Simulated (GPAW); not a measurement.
## Core-hole calculation of the B K edge in ZrCo3B2 (P6/mmm)

What does one-electron theory with a core hole give for the B K edge of ZrCo3B2 (P6/mmm)?

Method: X-ray absorption from dipole matrix elements to empty bands, plane-wave PAW LDA, in GPAW 26.7.0.

**1. Set-up**

Symmetry: P6/mmm, No. 191, hexagonal system. The conventional cell has a = 4.863 Å, b = 4.863 Å, c = 3.043 Å, α = 90.00°, β = 90.00°, γ = 120.00°. Zr has 6 B at 2.81 Å and 12 Co at 2.87 Å and 2 Zr at 3.04 Å nearest. Nearest to Co lie 4 B at 2.07 Å and 4 Co at 2.43 Å and 4 Zr at 2.87 Å. Nearest to B lie 6 Co at 2.07 Å and 3 B at 2.81 Å and 3 Zr at 2.81 Å. Farther neighbours are not listed.

Structure file:

```xyz
6
Lattice="4.8630 0.0000 0.0000 -2.4315 4.2115 0.0000 0.0000 0.0000 3.0430" Properties=species:S:1:pos:R:3 pbc="T T T"
Zr    0.0000    0.0000    0.0000
Co   -1.2158    2.1057    1.5215
Co    1.2158    2.1057    1.5215
Co    2.4315    0.0000    1.5215
B     2.4315    1.4038    0.0000
B     0.0000    2.8077    0.0000
```

**2. The field without a hole**

The ground state comes first: it tells whether the system has a gap, which decides how the excited electron is treated.

Input file scf.py:

```python
import numpy as np
from ase import Atoms
from ase.parallel import parprint, paropen
from gpaw import GPAW, PW, FermiDirac, Mixer, MixerDif, setup_paths
from gpaw.test import gen
setup_paths.insert(0, '.')
gen('B', name='nch1s', xcname='LDA', corehole=(1, 0, 0), write_xml=True)
from gpaw.mpi import world
world.barrier()

atoms = Atoms('ZrCo3B2',
    cell=[[4.863, 0, 0],
     [-2.4315, 4.21148154, 0],
     [0, 0, 3.043]],
    scaled_positions=[[0, 0, 0],
     [0, 0.5, 0.5],
     [0.5, 0.5, 0.5],
     [0.5, 0, 0.5],
     [0.66666667, 0.33333333, 0],
     [0.33333333, 0.66666667, 0]],
    magmoms=[0.0, 3.0, 3.0, 3.0, 0.0, 0.0],
    pbc=True)
atoms.calc = calc = GPAW(legacy_gpaw=True, mode=PW(430), xc='LDA', setups={4: 'nch1s'},
    kpts={'size': (6, 6, 8), 'gamma': True}, occupations=FermiDirac(0.05),
    charge=0, mixer=MixerDif(0.05, 8, 50), maxiter=150,
    convergence={'density': 0.0001}, txt='scf.txt')
energy = atoms.get_potential_energy() + calc.get_reference_energy()
ef = calc.get_fermi_level()
out = dict(energy=energy, fermi=ef, forces=atoms.get_forces().tolist(), magmoms=atoms.get_magnetic_moments().tolist())
parprint(f'all-electron energy {energy:.4f} eV, Fermi level {ef:.4f} eV')
ev = np.array([[calc.get_eigenvalues(k, s) for k in range(len(calc.get_ibz_k_points()))] for s in range(calc.get_number_of_spins())])
out['homo'], out['lumo'], out['counts'] = ev[ev < ef].max(), ev[ev > ef].min(), sorted(set((ev < ef).sum((0, 2)).tolist()))
out['filled'] = (ev[:, 0] < ef).sum(1).tolist()
import json
with paropen('out.json', 'w') as f:
    json.dump(out, f)
```

Command:

```console
$ OMP_NUM_THREADS=1 mpirun -n 4 gpaw python scf.py
```

Numbers of over 12 decimals in the logs are rounded to 6 here.

What it wrote:

```text
Input parameters:
  convergence: {density: 0.0001}
  kpts: {gamma: True,
         size: (6, 6, 8)}
  maxiter: 150
  mixer: {backend: pulay,
          beta: 0.05,
          method: difference,
          nmaxold: 8,
          weight: 50}
  mode: {ecut: 430.0,
         name: pw}
  occupations: {fixmagmom: False,
                name: fermi-dirac,
                width: 0.05}
  setups: {4: nch1s}

Initialize ...

[... PAW data sets ...]

Reference energy: -212626.591379  # eV

Spin-polarized calculation.
Initial magnetic moment: 9.000000

[... convergence settings ...]
Symmetries present (total): 8
  [... symmetry matrices ...]

288 k-points: 6 x 6 x 8 Monkhorst-Pack grid + [1/12,1/12,1/16]
45 k-points in the irreducible part of the Brillouin zone
       k-points in crystal coordinates                weights
   0:     0.00000000    0.00000000    0.00000000          1/288
   1:     0.00000000    0.00000000    0.12500000          2/288
   2:     0.00000000    0.00000000    0.25000000          2/288
   3:     0.00000000    0.00000000    0.37500000          2/288
   4:     0.00000000    0.00000000    0.50000000          1/288
   5:     0.16666667    0.00000000    0.00000000          6/288
   6:     0.16666667    0.00000000    0.12500000         12/288
   7:     0.16666667    0.00000000    0.25000000         12/288
   8:     0.16666667    0.00000000    0.37500000         12/288
   9:     0.16666667    0.00000000    0.50000000          6/288
          ...
  44:     0.50000000    0.50000000    0.50000000          3/288

Wave functions: Plane wave expansion
  Cutoff energy: 430.000 eV
  Number of coefficients (min, max): 1246, 1282
  Pulay-stress correction: 0.000000 eV/Ang^3 (de/decut=0.000000)
  Using FFTW library
  Wavefunction extrapolation:
    Improved wavefunction reuse through dual PAW basis

Occupation numbers: Fermi-Dirac:
  width: 0.0500  # eV

Eigensolver
   Davidson(niter=2)

Densities:
  Coarse grid: 24*24*15 grid
  Fine grid: 48*48*30 grid
  Total Charge: 0.000000

Density mixing:
  Method: difference
  Backend: pulay
  Linear mixing parameter: 0.05
  old densities: 8
  Width of damping distribution: 1.1
  Damping of long wavelength oscillations: 50

[... Hamiltonian set-up ...]
Number of atoms: 6
Number of atomic orbitals: 48
Number of bands in calculation: 37
Number of valence electrons: 45
Bands to converge: occupied

... initialized

Initializing position-dependent things.

Density initialized from atomic densities
Creating initial wave functions:
  37 bands from LCAO basis set

        Co    Co
                Co
            B    B
          Zr

Atomic positions and initial magnetic moments

Positions:
   0 Zr     0.000000    0.000000    0.000000    ( 0.0000,  0.0000,  0.0000)
   1 Co    -1.215750    2.105741    1.521500    ( 0.0000,  0.0000,  3.0000)
   2 Co     1.215750    2.105741    1.521500    ( 0.0000,  0.0000,  3.0000)
   3 Co     2.431500    0.000000    1.521500    ( 0.0000,  0.0000,  3.0000)
   4 B      2.431500    1.403827    0.000000    ( 0.0000,  0.0000,  0.0000)
   5 B     -0.000000    2.807654    0.000000    ( 0.0000,  0.0000,  0.0000)

Unit cell:
           periodic     x           y           z      points  spacing
  1. axis:    yes    4.863000    0.000000    0.000000    24     0.1755
  2. axis:    yes   -2.431500    4.211482    0.000000    24     0.1755
  3. axis:    yes    0.000000    0.000000    3.043000    15     0.2029

  Lengths:   4.863000   4.863000   3.043000
  Angles:   90.000000  90.000000 120.000000

Effective grid spacing dv^(1/3) = 0.1932

iter:   1   -53.120873                   +9.0186
iter:   2   -54.739076   -0.59  -1.25    +5.0651
iter:   3   -54.760384   -1.07  -1.29    +0.2357
iter:   4   -54.631068   -1.78  -1.51    +0.8552
iter:   5   -54.689981   -2.01  -1.62    +0.5789
iter:   6   -54.642393   -2.38  -1.65    +0.1350
iter:   7   -54.716013   -1.95  -1.74    +0.0708
iter:   8   -54.664657   -2.58  -1.88    +0.0238
iter:   9   -54.670898   -2.85  -2.09    +0.0183
iter:  10   -54.685431c  -3.11  -2.42    +0.0020
[... 46 further cycles ...]
iter:  57   -54.669178   -4.48  -4.18c   +0.0000
iter:  58   -54.657583c  -4.95  -4.20c   +0.0000
iter:  59   -54.658908c  -6.79  -4.16c   +0.0000
iter:  60   -54.661420c  -6.08  -4.18c   +0.0000
iter:  61   -54.665344c  -5.63  -4.29c   +0.0000
iter:  62   -54.675009c  -4.91  -4.33c   +0.0000
iter:  63   -54.669261c  -5.69  -4.63c   +0.0000
iter:  64   -54.671673c  -6.42  -4.54c   +0.0000
iter:  65   -54.671015c  -7.36  -4.63c   +0.0000
iter:  66   -54.670826c  -7.99c -4.74c   +0.0000

Converged after 66 iterations.

Dipole moment: (-0.000000, -0.000000, -0.000000) |e|*Ang

Total magnetic moment: (0.000000, 0.000000, 0.000000)
Local magnetic moments:
   0 Zr ( 0.000000,  0.000000,  0.000000)
   1 Co ( 0.000000,  0.000000,  0.000000)
   2 Co ( 0.000000,  0.000000,  0.000000)
   3 Co ( 0.000000,  0.000000,  0.000000)
   4 B  ( 0.000000,  0.000000, -0.000000)
   5 B  ( 0.000000,  0.000000, -0.000000)

Energy contributions relative to reference atoms: (reference = -212626.591379)

Kinetic:        +32.436691
Potential:      -29.343429
External:        +0.000000
XC:             -58.760062
Entropy (-ST):   -0.027783
Local:           +1.009866
SIC:             +0.000000
--------------------------
Free energy:    -54.684717
Extrapolated:   -54.670826

Spin contamination: 0.000000 electrons
Showing only first 2 kpts
                      Up                     Down
 Kpt  Band  Eigenvalues  Occupancy  Eigenvalues  Occupancy
  0    20     10.39363    1.00000     10.39363    1.00000
  0    21     10.61546    0.99994     10.61546    0.99994
  0    22     11.48336    0.00046     11.48336    0.00046
  0    23     11.51752    0.00023     11.51752    0.00023

  1    20     10.58784    0.99996     10.58784    0.99996
  1    21     10.68637    0.99974     10.68637    0.99974
  1    22     11.19435    0.12992     11.19435    0.12992
  1    23     11.52036    0.00022     11.52036    0.00022

Fermi level: 11.09927

No gap
No difference between direct/indirect transitions

Forces in eV/Ang:
  0 Zr    0.00000   -0.00000    0.00000
  1 Co   -0.00000   -0.00000    0.00000
  2 Co    0.00000   -0.00000    0.00000
  3 Co    0.00000    0.00000    0.00000
  4 B     0.00000   -0.06423    0.00000
  5 B    -0.00000    0.06423    0.00000
Scalar-relativistic atomic LDA calculation for B (Boron, Z=5)
Core hole in 1s state (1s occupation: 2.0)
300 radial gridpoints.
|------------------------------------------------|
|------------------------------------------------|
[... the atom generator's iteration count ...]

Energy contributions:
-------------------------
Kinetic:      +24.180604
XC:            -3.523894
Potential:    -45.007336
-------------------------
Total:        -24.350626

state      eigenvalue         ekin         rmax
-----------------------------------------------
1s^2.0 :    -6.565858    10.670813        0.212
2s^2.0 :    -0.344821     1.048488        1.518
2p^1.0 :    -0.136481     0.742001        1.561
-----------------------------------------------
(units: Bohr and Hartree)

Generating PAW setup
Kinetic energy of the core from tauc = 21.348427
Cutoffs:
rc(s)=1.200
rc(p)=1.200
rc(d)=1.200
rc(vbar)=1.080
rc(comp)=1.200
rc(nct)=1.200

Kinetic energy of the core states: 21.341627
Charge: 0.0
Core electrons: 2.0
Valence electrons: 3.0
Pseudo-core charge: 0.117059
Shape function alpha=6.944
Pseudo-electron charge 3.110279
state    eigenvalue         norm
--------------------------------
2s(2) :    -0.344821     1.005361
*s    :     0.655179
2p(1) :    -0.136481     0.982498
*p    :     0.863519
*d    :     0.000000
--------------------------------

Diagonalizing with gridspacing h=0.050

state   all-electron     PAW
-------------------------------
2s:      -0.344821    -0.345234
2p:      -0.136481    -0.136840
*d:                    0.041809
*f:                    0.072211
-------------------------------
all-electron energy -212681.2622 eV, Fermi level 11.0993 eV
```

It took 84 s on 4 MPI ranks of Arm Neoverse V2, shared host; peak memory 0.26 GiB; 5.6 min of CPU time.

The mesh shows no gap, so the system is treated as a metal and the core electron is put at the Fermi level (neutral cell).

**3. Spectrum without a core hole, B atom 5**

Without a hole the spectrum is the empty density of states of the right symmetry on the absorber, weighted by matrix elements. It needs only the small cell and serves as the baseline. The data set with a hole of occupation 0 only carries the core orbital.

The absorber has 6 Co at 2.07 Å (distorted trigonal prismatic, site symmetry -6m2).

Input file xas.py:

```python
import numpy as np
from ase import Atoms
from ase.parallel import parprint, paropen
from gpaw import GPAW, PW, FermiDirac, Mixer, MixerDif, setup_paths
from gpaw.test import gen
setup_paths.insert(0, '.')
gen('B', name='nch1s', xcname='LDA', corehole=(1, 0, 0), write_xml=True)
from gpaw.mpi import world
world.barrier()

atoms = Atoms('ZrCo3B2',
    cell=[[4.863, 0, 0],
     [-2.4315, 4.21148154, 0],
     [0, 0, 3.043]],
    scaled_positions=[[0, 0, 0],
     [0, 0.5, 0.5],
     [0.5, 0.5, 0.5],
     [0.5, 0, 0.5],
     [0.66666667, 0.33333333, 0],
     [0.33333333, 0.66666667, 0]],
    magmoms=[0.0, 3.0, 3.0, 3.0, 0.0, 0.0],
    pbc=True)
atoms.calc = calc = GPAW(legacy_gpaw=True, mode=PW(430), xc='LDA', setups={4: 'nch1s'},
    kpts={'size': (8, 8, 11), 'gamma': True}, occupations=FermiDirac(0.1),
    charge=0, mixer=MixerDif(0.05, 8, 50), maxiter=150,
    convergence={'density': 0.0001}, txt='scf.txt')
energy = atoms.get_potential_energy() + calc.get_reference_energy()
ef = calc.get_fermi_level()
out = dict(energy=energy, fermi=ef, forces=atoms.get_forces().tolist(), magmoms=atoms.get_magnetic_moments().tolist())
parprint(f'all-electron energy {energy:.4f} eV, Fermi level {ef:.4f} eV')
ev = np.array([[calc.get_eigenvalues(k, s) for k in range(len(calc.get_ibz_k_points()))] for s in range(calc.get_number_of_spins())])
out['homo'], out['lumo'], out['counts'] = ev[ev < ef].max(), ev[ev > ef].min(), sorted(set((ev < ef).sum((0, 2)).tolist()))
out['filled'] = (ev[:, 0] < ef).sum(1).tolist()

from ase.units import Ha
from gpaw.xas import dipole_matrix_elements
nb = int(calc.get_number_of_electrons() / 2) + 60
top, nb = nb, nb + 8 + nb // 12
nscf = calc.fixed_density(kpts={'size': (5, 5, 7), 'gamma': True}, nbands=nb,
    convergence={'bands': top, 'eigenstates': 1e-5}, maxiter=60, txt='nscf.txt')
cell = atoms.cell.array
ops = [cell.T @ U.T @ np.linalg.inv(cell.T) for U in nscf.wfs.kd.symmetry.op_scc]
E = np.arange(-25, 34, 0.1)
fwhm = np.interp(E, [4, 25], [0.9, 3.5])
Y, X, zero, highest = 0, 0, 1e9, 1e9
for spin in range(nscf.get_number_of_spins()):
    wfs = nscf.wfs
    A = dipole_matrix_elements(wfs.setups[4])
    eps = np.zeros((wfs.kd.nibzkpts, nb))
    d = np.zeros((3, A.shape[1], wfs.kd.nibzkpts, nb), complex)
    for kpt in wfs.kpt_u:
        if kpt.s == spin and 4 in kpt.P_ani:
            eps[kpt.k] = kpt.eps_n * Ha
            d[:, :, kpt.k] = (kpt.weight * wfs.nspins / 2) ** 0.5 * np.inner(A, kpt.P_ani[4])
    world.sum(eps)
    world.sum(d)
    T = np.einsum('amkn,bmkn->abkn', d, d.conj()).real
    T = sum(np.einsum('ai,ijkn,bj->abkn', R, T, R) for R in ops) / len(ops)
    empty = eps > ef
    zero, highest = min(zero, eps[empty].min()), min(highest, eps[:, top - 1].min())
    lines = [(eps, T, empty)] if spin == 0 else lines + [(eps, T, empty)]
for eps, T, empty in lines:
    f = np.einsum('aakn->akn', T).reshape(3, -1)
    x = eps.ravel() - zero
    w = np.interp(x, E, fwhm) / 2.35482
    g = np.exp(-0.5 * ((E[:, None] - x) / w) ** 2) / (w * (2 * np.pi) ** 0.5)
    Y = Y + (f * empty.ravel()) @ g.T
    X = X + (f * ~empty.ravel()) @ g.T
out.update(E=E.round(2).tolist(), xas=Y.tolist(), xes=X.tolist(), zero=zero, valid=highest - zero, nk=len(eps), nb=nb)
for i in range(0, len(E), 10):
    parprint(f'{E[i]:7.2f}', *(f'{v:10.3e}' for v in Y[:, i]))
import json
with paropen('out.json', 'w') as f:
    json.dump(out, f)
```

Command:

```console
$ OMP_NUM_THREADS=1 mpirun -n 4 gpaw python xas.py
```

What it wrote:

```text
Input parameters:
  convergence: {density: 0.0001}
  kpts: {gamma: True,
         size: (8, 8, 11)}
  maxiter: 150
  mixer: {backend: pulay,
          beta: 0.05,
          method: difference,
          nmaxold: 8,
          weight: 50}
  mode: {ecut: 430.0,
         name: pw}
  occupations: {fixmagmom: False,
                name: fermi-dirac,
                width: 0.1}
  setups: {4: nch1s}

Initialize ...

[...]
2s:      -0.344821    -0.345234
2p:      -0.136481    -0.136840
*d:                    0.041809
*f:                    0.072211
-------------------------------
all-electron energy -212681.2767 eV, Fermi level 11.1067 eV
 -25.00 4.826e-251 3.288e-251 1.186e-251
 -24.00 2.790e-241 1.948e-241 7.277e-242
 -23.00 1.026e-231 7.344e-232 2.833e-232
 -22.00 2.403e-222 1.763e-222 6.996e-223
[...]
32.00  6.666e-04  6.178e-04  5.056e-04
  33.00  5.436e-04  4.868e-04  4.952e-04
[key lines of the parts left out:]
Converged after 64 iterations.
Dipole moment: (-0.000000, 0.000000, -0.000000) |e|*Ang
Free energy:    -54.743459
Fermi level: 11.10666
```

Run time: 2.8 min. Hardware: 4 MPI ranks; peak memory 0.35 GiB.

The B K spectrum, B atom 5, no core hole (energy from the lowest empty level; intensity scaled to a mean of 1 over the first 20 eV; polarised curves are means over the symmetry-equivalent atoms):

```csv
E (eV),isotropic,ε ⊥ c,ε ∥ c
-2.0,0.00,0.00,0.00
-1.5,0.00,0.00,0.00
-1.0,0.00,0.00,0.00
-0.5,0.05,0.04,0.05
0.0,0.23,0.22,0.27
0.5,0.48,0.47,0.50
1.0,0.76,0.75,0.79
1.5,0.81,0.64,1.14
2.0,0.57,0.45,0.82
2.5,0.46,0.46,0.47
3.0,0.57,0.64,0.42
3.5,1.06,1.15,0.89
4.0,1.04,1.01,1.10
4.5,1.24,1.21,1.31
5.0,2.10,2.33,1.64
5.5,2.44,2.89,1.54
6.0,2.23,2.69,1.30
6.5,1.94,2.41,1.01
7.0,1.72,2.22,0.70
7.5,1.29,1.70,0.48
8.0,0.79,1.04,0.30
8.5,0.54,0.72,0.18
9.0,0.51,0.67,0.17
9.5,0.53,0.66,0.25
10.0,0.55,0.65,0.36
10.5,0.56,0.58,0.50
11.0,0.58,0.48,0.76
11.5,0.67,0.42,1.17
12.0,0.82,0.43,1.58
12.5,0.94,0.49,1.82
13.0,0.98,0.56,1.82
13.5,0.95,0.60,1.66
14.0,0.90,0.60,1.48
14.5,0.86,0.61,1.36
15.0,0.88,0.66,1.32
15.5,0.98,0.79,1.36
16.0,1.12,0.96,1.45
16.5,1.25,1.12,1.50
17.0,1.30,1.21,1.47
17.5,1.24,1.19,1.34
18.0,1.11,1.08,1.16
18.5,0.96,0.95,0.98
19.0,0.84,0.84,0.84
19.5,0.80,0.81,0.77
20.0,0.82,0.85,0.75
20.5,0.87,0.93,0.75
21.0,0.94,1.03,0.76
21.5,0.98,1.09,0.76
22.0,0.99,1.10,0.77
22.5,0.97,1.07,0.78
23.0,0.93,1.01,0.77
23.5,0.87,0.93,0.75
24.0,0.81,0.86,0.70
24.5,0.76,0.81,0.64
25.0,0.71,0.77,0.58
25.5,0.66,0.73,0.53
26.0,0.63,0.70,0.48
26.5,0.60,0.67,0.45
27.0,0.58,0.65,0.43
27.5,0.57,0.64,0.42
28.0,0.57,0.64,0.42
28.5,0.58,0.66,0.43
29.0,0.60,0.68,0.44
29.5,0.62,0.70,0.45
30.0,0.63,0.71,0.46
30.5,0.62,0.70,0.46
31.0,0.60,0.67,0.46
31.5,0.57,0.62,0.45
32.0,0.53,0.57,0.45
```

Main maxima below 24 eV (height): 1.3 eV (0.85), 3.7 eV (1.14), 5.5 eV (2.44), 13.0 eV (0.98), 17.0 eV (1.30) and 21.9 eV (0.99). A K edge sees empty p states on the absorber.

The same matrix elements for filled bands give the B K emission of B atom 5 (ground-state approximation; energy from the lowest empty level, largest value 1):

```csv
E (eV),emission
-24.00,0.00
-23.25,0.00
-22.50,0.00
-21.75,0.00
-21.00,0.00
-20.25,0.00
-19.50,0.00
-18.75,0.00
-18.00,0.00
-17.25,0.00
-16.50,0.00
-15.75,0.00
-15.00,0.00
-14.25,0.00
-13.50,0.00
-12.75,0.00
-12.00,0.00
-11.25,0.00
-10.50,0.01
-9.75,0.02
-9.00,0.04
-8.25,0.05
-7.50,0.05
-6.75,0.10
-6.00,0.28
-5.25,0.59
-4.50,0.81
-3.75,0.96
-3.00,0.80
-2.25,0.32
-1.50,0.26
-0.75,0.24
0.00,0.11
0.75,0.01
1.50,0.00
2.25,0.00
3.00,0.00
```

Emission maxima: -3.6 eV (1.00).

**4. Reference energy of the supercell**

The photon energy needs a difference of total energies, so the cell and mesh of the coming hole run are first run without a hole.

scf.py, as its differences from that of step 2:

```diff
@@ -10,16 +10,28 @@
 
-atoms = Atoms('ZrCo3B2',
-    cell=[[4.863, 0, 0],
-     [-2.4315, 4.21148154, 0],
-     [0, 0, 3.043]],
+atoms = Atoms('Zr3Co9B6',
+    cell=[[-2.4315, 4.21148154, 3.043],
+     [-2.4315, -4.21148154, 3.043],
+     [4.863, 0, 3.043]],
     scaled_positions=[[0, 0, 0],
-     [0, 0.5, 0.5],
-     [0.5, 0.5, 0.5],
-     [0.5, 0, 0.5],
+     [0.33333333, 0.33333333, 0.33333333],
+     [0.66666667, 0.66666667, 0.66666667],
+     [0.5, 0, 0],
+     [0.83333333, 0.33333333, 0.33333333],
+     [0.16666667, 0.66666667, 0.66666667],
+     [0.33333333, 0.83333333, 0.33333333],
+     [0.66666667, 0.16666667, 0.66666667],
+     [0, 0.5, 0],
+     [0, 0, 0.5],
+     [0.33333333, 0.33333333, 0.83333333],
+     [0.66666667, 0.66666667, 0.16666667],
+     [0, 0.66666667, 0.33333333],
+     [0.33333333, 0, 0.66666667],
      [0.66666667, 0.33333333, 0],
-     [0.33333333, 0.66666667, 0]],
-    magmoms=[0.0, 3.0, 3.0, 3.0, 0.0, 0.0],
+     [0.33333333, 0.66666667, 0],
+     [0.66666667, 0, 0.33333333],
+     [0, 0.33333333, 0.66666667]],
+    magmoms=[0.0, 0.0, 0.0, 3.0, 3.0, 3.0, 3.0, 3.0, 3.0, 3.0, 3.0, 3.0, 0.0, 0.0, 0.0, 0.0, 0.0, 0.0],
     pbc=True)
-atoms.calc = calc = GPAW(legacy_gpaw=True, mode=PW(430), xc='LDA', setups={4: 'nch1s'},
-    kpts={'size': (6, 6, 8), 'gamma': True}, occupations=FermiDirac(0.05),
+atoms.calc = calc = GPAW(legacy_gpaw=True, mode=PW(430), xc='LDA', setups={12: 'nch1s'},
+    kpts={'size': (3, 3, 3), 'gamma': True}, occupations=FermiDirac(0.1),
     charge=0, mixer=MixerDif(0.05, 8, 50), maxiter=150,
```

Command:

```console
$ OMP_NUM_THREADS=1 mpirun -n 4 gpaw python scf.py
```

What it wrote:

```text
Input parameters:
  convergence: {density: 0.0001}
  kpts: {gamma: True,
         size: (3, 3, 3)}
  maxiter: 150
  mixer: {backend: pulay,
          beta: 0.05,
          method: difference,
          nmaxold: 8,
          weight: 50}
  mode: {ecut: 430.0,
         name: pw}
  occupations: {fixmagmom: False,
                name: fermi-dirac,
                width: 0.1}
  setups: {12: nch1s}

Initialize ...

[...]
2s(2) :    -0.344821     1.005361
*s    :     0.655179
2p(1) :    -0.136481     0.982498
*p    :     0.863519
*d    :     0.000000
--------------------------------

Diagonalizing with gridspacing h=0.050

state   all-electron     PAW
-------------------------------
2s:      -0.344821    -0.345234
2p:      -0.136481    -0.136840
*d:                    0.041809
*f:                    0.072211
-------------------------------
all-electron energy -638043.6933 eV, Fermi level 11.0964 eV
[key lines of the parts left out:]
Converged after 22 iterations.
Dipole moment: (-0.000000, -0.000000, -0.000000) |e|*Ang
Free energy:   -164.052006
Fermi level: 11.09641
```

Wall time 2.1 min (4 MPI ranks); peak memory 0.44 GiB.

Reference energy: -638043.693 eV with the cores included.

[end of part 1 of 2]

[Banner, clock and machine lines of the logs are left out without a mark of their own.]

[Logs are printed without paths, hosts, clocks, repeated set-up lines and the standing remarks that a program may print on its own settings, such as how far it seeks lower states.]

[Hosts, paths, dates, database ids (printed as entryN), source tags and the programs' standing remarks are cut or masked in the printed files.]

[Lists of maxima count a maximum above −3 eV only where it reaches 4 % of the highest in the window and stands out from its surroundings by 2 % of it (1.5 % where it reaches 55 %); shoulders and weaker maxima are passed over, and of the rest the first, up to two pre-edge ones and the few strongest are named.]
